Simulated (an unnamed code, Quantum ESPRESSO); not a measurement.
# 1T-PdTe2, layer by layer, part 7 of 8

Aim: screening, gap and ionisation potential of 1T-PdTe2 against the number of layers.

Quantum ESPRESSO 7.5; plane-wave DFT, vdW-DF-cx, GBRV ultrasoft pseudopotentials made under PBE; geometry by the unnamed code with PAW datasets.

So far. Step 14 (Band structure, 2 layers: no field): By band count these two levels touch or overlap: there is no gap, and they are no band edges. Step 17 (Ground state, 3 layers: no field): By band count these two levels touch or overlap: there is no gap, and they are no band edges.

### Step 19. Ground state, 3 layers: field 0.1 V/Å

n3.f1.in

```
&control
  prefix = 'n3.f1'
  outdir = './out'
  pseudo_dir = './pseudo'
  calculation = 'scf'
  tprnfor = .true.
  tefield = .true.
  dipfield = .true.
/
&system
  ibrav = 0
  nat = 9
  ntyp = 2
  ecutwfc = 40
  ecutrho = 200
  input_dft = 'vdw-df-cx'
  occupations = 'smearing'
  smearing = 'fd'
  degauss = 0.004
  edir = 3
  emaxpos = 0.97
  eopreg = 0.04
  eamp = 0.00194469
  nbnd = 46
/
&electrons
  conv_thr = 1e-09
  mixing_beta = 0.4
  electron_maxstep = 120
  mixing_mode = 'plain'
  startingpot = 'file'
/
ATOMIC_SPECIES
  Te  127.6000  te_pbe_v1.uspp.F.UPF
  Pd  106.4200  pd_pbe_v1.4.uspp.F.UPF
CELL_PARAMETERS angstrom
  4.02550156526958 0.00000000000000 -0.00000000000000
  -2.01275078263479 3.48618661849748 0.00000000000000
  -0.00000000000000 -0.00000000000000 31.22299390000000
ATOMIC_POSITIONS crystal
  Te  0.666666666667 0.333333333333 0.292807062991
  Pd  0.000000000000 -0.000000000000 0.337119718953
  Te  0.333333333333 0.666666666667 0.380706263479
  Te  0.666666666667 0.333333333333 0.455641628405
  Pd  -0.000000000000 0.000000000000 0.499998265802
  Te  0.333333333333 0.666666666667 0.544354917959
  Te  0.666666666667 0.333333333333 0.619295391771
  Pd  -0.000000000000 0.000000000000 0.662882037182
  Te  0.333333333333 0.666666666667 0.707194713459
K_POINTS automatic
  6 6 1 0 0 0
```

Run with:

```console
cp -r out/n3.f0.save out/n3.f1.save
OMP_NUM_THREADS=1 mpirun -n 4 pw.x -nk 2 -in n3.f1.in > n3.f1.out
```

What it wrote:

```text
[banner, memory and clock lines left out]
Program PWSCF v.7.5 starts
[...]
number of electrons       =        84.00
     number of Kohn-Sham states=           46
     kinetic-energy cutoff     =      40.0000  Ry
     charge density cutoff     =     200.0000  Ry
[...]
number of k points=    20  Fermi-Dirac smearing, width (Ry)=  0.0040
[...]
Dense  grid:   141217 G-vectors     FFT dimensions: (  36,  36, 270)
[...]
The initial density is read from file :
[...]
negative rho (up, down):  2.464E-01 0.000E+00
[...]
Starting wfcs are   60 randomized atomic wfcs
[...]
negative rho (up, down):  2.464E-01 0.000E+00
[...]
estimated scf accuracy    <       2.57621060 Ry
[...]
negative rho (up, down):  2.462E-01 0.000E+00
[...]
estimated scf accuracy    <    5010.13636494 Ry
[...]
negative rho (up, down):  2.462E-01 0.000E+00
[...]
estimated scf accuracy    <     152.72835617 Ry
[...]
negative rho (up, down):  2.463E-01 0.000E+00
[...]
estimated scf accuracy    <       1.08234079 Ry
[...]
negative rho (up, down):  2.463E-01 0.000E+00
[...]
estimated scf accuracy    <       0.04839022 Ry
[...]
negative rho (up, down):  2.463E-01 0.000E+00
[...]
estimated scf accuracy    <       0.05707473 Ry
[...]
negative rho (up, down):  2.463E-01 0.000E+00
[...]
estimated scf accuracy    <       0.04500864 Ry
[...]
negative rho (up, down):  2.463E-01 0.000E+00
[...]
estimated scf accuracy    <       0.02220790 Ry
[...]
negative rho (up, down):  2.463E-01 0.000E+00
[...]
estimated scf accuracy    <       0.01232451 Ry
[...]
negative rho (up, down):  2.463E-01 0.000E+00
[...]
estimated scf accuracy    <       0.00607985 Ry
[...]
negative rho (up, down):  2.463E-01 0.000E+00
[...]
estimated scf accuracy    <       0.00469517 Ry
[...]
negative rho (up, down):  2.463E-01 0.000E+00
[...]
estimated scf accuracy    <       0.00197238 Ry
[...]
negative rho (up, down):  2.463E-01 0.000E+00
[...]
estimated scf accuracy    <       0.00011351 Ry
[...]
negative rho (up, down):  2.463E-01 0.000E+00
[...]
estimated scf accuracy    <       0.00116404 Ry
[...]
negative rho (up, down):  2.463E-01 0.000E+00
[...]
estimated scf accuracy    <       0.00000904 Ry
[...]
negative rho (up, down):  2.464E-01 0.000E+00
[...]
estimated scf accuracy    <       0.00001047 Ry
[...]
negative rho (up, down):  2.464E-01 0.000E+00
[...]
estimated scf accuracy    <       0.00000127 Ry
[...]
negative rho (up, down):  2.464E-01 0.000E+00
[...]
estimated scf accuracy    <       0.00000031 Ry
[...]
negative rho (up, down):  2.464E-01 0.000E+00
[...]
estimated scf accuracy    <       0.00000015 Ry
[...]
negative rho (up, down):  2.464E-01 0.000E+00
[...]
estimated scf accuracy    <       0.00000002 Ry
[...]
negative rho (up, down):  2.464E-01 0.000E+00
[...]
estimated scf accuracy    <       0.00000002 Ry
[...]
negative rho (up, down):  2.464E-01 0.000E+00
[...]
estimated scf accuracy    <       0.00000001 Ry
[...]
negative rho (up, down):  2.464E-01 0.000E+00
[...]
Computed dipole along edir(3) :
        Dipole                0.2305 Ry au,          0.5859 Debye
        Dipole field          0.0010 Ry au,
        E field amplitude [Ha a.u.]:  1.9447E-03
        Potential amp.        0.1093 Ry
        Total length         56.6428 bohr
[...]
the Fermi energy is     2.5537 ev
!    total energy              =    -754.90412492 Ry
     estimated scf accuracy    <          8.9E-10 Ry
     smearing contrib. (-TS)   =      -0.00332210 Ry
     internal energy E=F+TS    =    -754.90080283 Ry
[...]
one-electron contribution =   -5147.24718571 Ry
     hartree contribution      =    2596.84297853 Ry
     xc contribution           =    -180.38972788 Ry
     ewald contribution        =    1975.89380295 Ry
     electric field correction =      -0.00067071 Ry
     convergence has been achieved in  23 iterations
     negative rho (up, down):  2.464E-01 0.000E+00
[...]
Total force =     0.004748     Total SCF correction =     0.000157
[...]
```

Read from the output:

* free energy: -10270.9939 eV
* energy at zero smearing: -10270.9713 eV
* Fermi energy: 2.554 eV
* dipole along the normal: 0.1220 e·Å
* valence top, on the run's zero: 3.587 eV
* conduction bottom, on the run's zero: 2.447 eV

By band count these two levels touch or overlap: there is no gap, and they are no band edges.

### Step 20. Potential by pp.x, 3 layers

n3.f1.pot.in

```
&inputpp
  prefix = 'n3.f1'
  outdir = './out'
  filplot = 'n3.f1.pot.dat'
  plot_num = 11
/
```

Run with:

```console
OMP_NUM_THREADS=1 mpirun -n 4 pp.x -in n3.f1.pot.in > n3.f1.pot.out
```

Read from the output:

| Quantity | Value |
| --- | --- |
| slope of the potential above | 0.1001 eV/Å |
| upper vacuum line continued to the top atoms, over the Fermi level | 4.732 eV |
| slope of the potential below | 0.09988 eV/Å |
| lower vacuum line continued to the bottom atoms, over the Fermi level | 5.011 eV |

The slope in the vacuum is 0.100 eV/Å for an applied 0.10 V/Å, as it should be.

(Part 7 of 8 ends here.)

[Logs are printed without paths, hosts, clocks, repeated set-up lines and the standing remarks that a program may print on its own settings, such as how far it seeks lower states.]

[Hosts, paths, dates, database ids (printed as entryN), source tags and the programs' standing remarks are cut or masked in the printed files.]

[Maps of the electrostatic potential energy from the unnamed code leave out the sawtooth potential of an applied field or a dipole correction, so their vacuum need not be flat; planar profiles and work functions include it.]
